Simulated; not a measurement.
# Settings and their price: AlP(100) slab, H on both faces (72 atoms)

The cell holds 72 atoms: 18 Al, 18 P and 36 H. Its edges and angles: a = 11.589 Å, b = 11.589 Å, c = 15.829 Å, α = 90.0°, β = 90.0°, γ = 90.0°. It derives from AlP (zinc-blende). Zinc-blende AlP (a = 5.463 Å), (100) slab of 4 atomic planes, 3 x 3 surface cells, H on the broken bonds of both faces, 10 Å of vacuum; displaced by a Gaussian of 0.02 Å. Regions: slab, 36 atoms (18 Al and 18 P); hydrogen, 36 atoms (36 H). Vacuum lies along c.

Geometry: as built.

Reference run: Kohn-Sham DFT, PBE, PAW (set soft_2), plane waves, cutoff 420 eV, Γ point, fermi-dirac smearing of 0.025 eV.

```
r.m.s. force component : 0.5197 eV/Å
SCF cycles             : 19
time                   : 14 s on 4 threads of Arm Neoverse V2, shared host
```

Variants, in no order:
A. k-mesh 2×2×1
B. accuracy high
C. functional revPBE
D. cutoff 350 eV
E. cutoff 600 eV

**Question.** Rank the variants by how far their forces lie from the reference's, least first.

B, E, D, C, A.

```
             variant  Δ force, r.m.s. (meV/Å)  share of r.m.s. force (%)
    B. accuracy high                     0.09                     0.0172
    E. cutoff 600 eV                     1.34                      0.258
    D. cutoff 350 eV                      4.2                      0.808
C. functional revPBE                     29.2                       5.61
     A. k-mesh 2×2×1                     81.0                       15.6
```

The slab bears a dipole and has periodic images along its normal, so a spurious field crosses the vacuum.

[Logs are printed without paths, hosts, clocks, repeated set-up lines and the standing remarks that a program may print on its own settings, such as how far it seeks lower states.]

[Hosts, paths, dates, database ids (printed as entryN), source tags and the programs' standing remarks are cut or masked in the printed files.]
